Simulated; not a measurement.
# Changed inputs in constrained RPA: Cs2IrCl6 (started from the K2PtCl6 type) (Fm-3m)

What does U in Cs2IrCl6 (started from the K2PtCl6 type) (Fm-3m) depend on besides the window?

Calculated with an electronic-structure code; constrained RPA on LDA, plane waves, PAW.

Most raw output is cut from this account.

The structure was built from a prototype and need not be the compound's stable phase.

**1. Starting point**

The structure is cubic, space group Fm-3m (No. 225). The conventional cell has a = 9.792 Å, b = 9.792 Å, c = 9.792 Å, α = 90.00°, β = 90.00°, γ = 90.00°. Cs has 12 Cl at 3.46 Å nearest. Ir has 6 Cl at 2.31 Å nearest. Nearest to Cl lie 1 Ir at 2.31 Å and 4 Cs at 3.46 Å. Farther neighbours and most contacts between anions are not listed.

The structure was relaxed with LDA. The structure type comes from a generator and need not be one that this composition takes. The structure was generated from a model, not taken from a measurement. The runs that relaxed it are not among those shown. The program's search for lower electronic states was switched off, so nothing shows that the state found is the lowest. Spin-orbit coupling is left out unless a step names it. The default PAW set here is soft_2. Its files were made with PBE.

**2. Base: Ir t2g, bands v3 to v1, 2×2×2 mesh, medium accuracy**

Constrained RPA screens the interaction with every transition except those inside the target bands, which a later many-body model would treat itself.

Contents of input.yaml:

```yaml
crystal:
  lattice:
    - [4.89616811, 0.0, 4.89616811]
    - [4.89616811, 4.89616811, 0.0]
    - [0.0, 4.89616811, 4.89616811]
  atoms:
    - { symbol: Cs, position: [0.25, 0.25, 0.25] }
    - { symbol: Cs, position: [0.75, 0.75, 0.75] }
    - { symbol: Ir, position: [0.0, 0.0, 0.0] }
    - { symbol: Cl, position: [0.2356019006, 0.2356019006, 0.7643980994] }
    - { symbol: Cl, position: [0.7643980994, 0.7643980994, 0.2356019006] }
    - { symbol: Cl, position: [0.2356019006, 0.7643980994, 0.2356019006] }
    - { symbol: Cl, position: [0.7643980994, 0.2356019006, 0.7643980994] }
    - { symbol: Cl, position: [0.7643980994, 0.2356019006, 0.2356019006] }
    - { symbol: Cl, position: [0.2356019006, 0.7643980994, 0.7643980994] }
kpoints:
  mp_grid: { grid: [4, 4, 4] }
hamiltonian:
  xc: lda
scf:
  occupations: { method: gaussian, width: 0.08 }
  n_extra_bands: 19
  max_iter: 150
  lower_state_search: "off"
output:
  crpa:
    kmesh: [2, 2, 2]
    target_bands: [v3, v1]
    projections: [{ species: Ir, l: d, shell: 5, orbitals: [dxz, dyz, dxy] }]
  local_orbitals:
    kmesh: [4, 4, 4]
    orbitals: [{ species: Ir, l: d, shell: 5, orbitals: [dxz, dyz, dxy] }]
    window: { bands: [v3, v1] }
    seedname: lo
```

The run is started by

```bash
$ dft run input.yaml --threads 4 --pin off --max-ram 14745MiB --backend cpu --events-out ev --progress --plain --runs-dir out
```

Wall time 24 s (4 threads of Arm Neoverse V1, shared host); peak memory 1.1 GiB; 87 s of CPU time.

Numbers from this step:

- U: 2.787 eV
- U prime (inter-orbital): 2.300 eV
- J: 0.1739 eV
- bare V: 9.111 eV
- bare J: 0.2516 eV
- stated bound on U: 0.007265 eV
- U over bare V: 0.3059
- electrons in the window: 5.000
- head of the constrained inverse dielectric matrix: 0.2744
- least eigenvalue of the projection's overlap: 0.5064
- target functions: 3
- bands in the sums: 78
- r.m.s. miss of the model bands: 0.003044 eV
- width of the target bands: 0.6849 eV
- weight of the projected orbitals in the window: 0.5262

On the Ir t2g shell, screening brings the on-site interaction from 9.1 eV down to U = 2.79 eV.

**3. Changed: 4×4×4 mesh**

Changes to input.yaml since step 2:

```diff
@@ -26,9 +26,4 @@
   crpa:
-    kmesh: [2, 2, 2]
+    kmesh: [4, 4, 4]
     target_bands: [v3, v1]
     projections: [{ species: Ir, l: d, shell: 5, orbitals: [dxz, dyz, dxy] }]
-  local_orbitals:
-    kmesh: [4, 4, 4]
-    orbitals: [{ species: Ir, l: d, shell: 5, orbitals: [dxz, dyz, dxy] }]
-    window: { bands: [v3, v1] }
-    seedname: lo
```

It took 2.4 min on 4 threads; peak memory 1.5 GiB.

This step gave:

```
U                                                 : 2.685 eV
U prime (inter-orbital)                           : 2.212 eV
J                                                 : 0.1682 eV
bare V                                            : 8.797 eV
bare J                                            : 0.2439 eV
stated bound on U                                 : 0.007597 eV
U over bare V                                     : 0.3052
electrons in the window                           : 5.000
head of the constrained inverse dielectric matrix : 0.2879
least eigenvalue of the projection's overlap      : 0.5020
target functions                                  : 3
bands in the sums                                 : 78
width of the target bands                         : 0.6849 eV
weight of the projected orbitals in the window    : 0.5262
```

On the Ir t2g shell, screening brings the on-site interaction from 8.8 eV down to U = 2.69 eV.

**4. Changed: accuracy low**

Changes to input.yaml since step 3:

```diff
@@ -26,4 +26,5 @@
   crpa:
-    kmesh: [4, 4, 4]
+    kmesh: [2, 2, 2]
     target_bands: [v3, v1]
     projections: [{ species: Ir, l: d, shell: 5, orbitals: [dxz, dyz, dxy] }]
+    accuracy: low
```

Elapsed: 13 s, on 4 threads; peak memory 1 GiB; 46 s of CPU time.

Numbers from this step:

| Property | Result |
| --- | --- |
| U | 2.773 eV |
| U prime (inter-orbital) | 2.288 eV |
| J | 0.1728 eV |
| bare V | 9.111 eV |
| bare J | 0.2516 eV |
| stated bound on U | 0.07179 eV |
| U over bare V | 0.3043 |
| electrons in the window | 5.000 |
| head of the constrained inverse dielectric matrix | 0.2730 |
| least eigenvalue of the projection's overlap | 0.5064 |
| target functions | 3 |
| bands in the sums | 78 |
| width of the target bands | 0.6849 eV |
| weight of the projected orbitals in the window | 0.5262 |

On the Ir t2g shell, screening brings the on-site interaction from 9.1 eV down to U = 2.77 eV.

**5. Changed: sums over states**

Changes to input.yaml since step 4:

```diff
@@ -29,2 +29,4 @@
     projections: [{ species: Ir, l: d, shell: 5, orbitals: [dxz, dyz, dxy] }]
-    accuracy: low
+    accuracy: sum_over_states
+    n_empty_bands: 78
+    ecut_chi: 250
```

It took 14 s on 4 threads; peak memory 0.96 GiB.

This variant gives U = 2.89 eV against 2.79 eV. It is a finite sum over empty states with no bound on its error and stays out of the table below.

**6. Changed: volume +3 %**

The cell differs from the one that the last finished run ended in (a 6.924 → 6.993 Å, b 6.924 → 6.993 Å, c 6.924 → 6.993 Å).

Changes to input.yaml since step 5:

```diff
@@ -2,5 +2,5 @@
   lattice:
-    - [4.89616811, 0.0, 4.89616811]
-    - [4.89616811, 4.89616811, 0.0]
-    - [0.0, 4.89616811, 4.89616811]
+    - [4.9446481749, 0.0, 4.9446481749]
+    - [4.9446481749, 4.9446481749, 0.0]
+    - [0.0, 4.9446481749, 4.9446481749]
   atoms:
@@ -29,4 +29,6 @@
     projections: [{ species: Ir, l: d, shell: 5, orbitals: [dxz, dyz, dxy] }]
-    accuracy: sum_over_states
-    n_empty_bands: 78
-    ecut_chi: 250
+  local_orbitals:
+    kmesh: [4, 4, 4]
+    orbitals: [{ species: Ir, l: d, shell: 5, orbitals: [dxz, dyz, dxy] }]
+    window: { bands: [v3, v1] }
+    seedname: lo
```

Run time: 24 s. Hardware: 4 threads; peak memory 1.1 GiB; 87 s of CPU time.

Numbers from this step:

```yaml
u: 2.826 eV
u_prime_inter_orbital: 2.333 eV
j: 0.1768 eV
bare_v: 9.171 eV
bare_j: 0.2564 eV
stated_bound_on_u: 0.007481 eV
u_over_bare_v: 0.3081
electrons_in_the_window: 5.000
head_of_the_constrained_inverse_dielectric_matrix: 0.2795
least_eigenvalue_of_the_projection_s_overlap: 0.5175
target_functions: 3
bands_in_the_sums: 78
r_m_s_miss_of_the_model_bands: 0.002730 eV
width_of_the_target_bands: 0.6390 eV
weight_of_the_projected_orbitals_in_the_window: 0.5335
```

On the Ir t2g shell, screening brings the on-site interaction from 9.2 eV down to U = 2.83 eV.

**7. Changed: volume -3 %**

The cell differs from the one that the last finished run ended in (a 6.993 → 6.854 Å, b 6.993 → 6.854 Å, c 6.993 → 6.854 Å).

Changes to input.yaml since step 6:

```diff
@@ -2,5 +2,5 @@
   lattice:
-    - [4.9446481749, 0.0, 4.9446481749]
-    - [4.9446481749, 4.9446481749, 0.0]
-    - [0.0, 4.9446481749, 4.9446481749]
+    - [4.8467084849, 0.0, 4.8467084849]
+    - [4.8467084849, 4.8467084849, 0.0]
+    - [0.0, 4.8467084849, 4.8467084849]
   atoms:
```

It took 25 s on 4 threads; peak memory 1 GiB.

This step gave:

| Quantity | Value |
| --- | --- |
| U | 2.745 eV |
| U prime (inter-orbital) | 2.262 eV |
| J | 0.1705 eV |
| bare V | 9.044 eV |
| bare J | 0.2463 eV |
| stated bound on U | 0.007245 eV |
| U over bare V | 0.3035 |
| electrons in the window | 5.000 |
| head of the constrained inverse dielectric matrix | 0.2690 |
| least eigenvalue of the projection's overlap | 0.4935 |
| target functions | 3 |
| bands in the sums | 78 |
| r.m.s. miss of the model bands | 0.003416 eV |
| width of the target bands | 0.7354 eV |
| weight of the projected orbitals in the window | 0.5181 |

On the Ir t2g shell, screening brings the on-site interaction from 9.0 eV down to U = 2.74 eV.

**8. Side by side**

Times are wall times on 4 threads of Arm Neoverse V1, shared host, good to a factor of about two.

```csv
run,bare V (eV),U (eV),J (eV),bound on U (eV),width (eV),time
target window,9.11,2.787,0.174,0.0073,0.68,24 s
4×4×4 mesh,8.80,2.685,0.168,0.0076,0.68,2.4 min
accuracy low,9.11,2.773,0.173,0.0718,0.68,13 s
volume +3 %,9.17,2.826,0.177,0.0075,0.64,24 s
volume -3 %,9.04,2.745,0.170,0.0072,0.74,25 s
```

**9. Results**

```yaml
target_window: U 2.79 eV, J 0.17 eV
4x4x4_mesh: U 2.69 eV, J 0.17 eV
accuracy_low: U 2.77 eV, J 0.17 eV
volume_plus_3: U 2.83 eV, J 0.18 eV
volume_minus_3: U 2.74 eV, J 0.17 eV
```

What this shows: 4×4×4 mesh moves U by −0.10 eV at 6.2 times the time. Accuracy low moves U by −0.01 eV (within the solver's bounds, for the mean over orbitals). Volume +3 % moves U by +0.04 eV. Volume -3 % moves U by −0.04 eV. The printed bound covers the solver alone, not the mesh. The parent state is non-magnetic and the interaction static (zero frequency); U depends on the window and the orbitals, so it belongs to this model alone. Spin-orbit coupling, which is strong for atoms this heavy, is left out. Coarse meshes can leave U off its limit, most where the target bands are metallic.

[Paths, hosts, dates, memory and timing lines, banners, echoed tables and standing remarks are left out of the program output.]

[Logs are printed without paths, hosts, clocks, repeated set-up lines and the standing remarks that a program may print on its own settings, such as how far it seeks lower states.]

[Runs of the session that timed out or met a known fault of the program may be left out.]

[Hosts, paths, dates, database ids (printed as entryN), source tags and the programs' standing remarks are cut or masked in the printed files.]
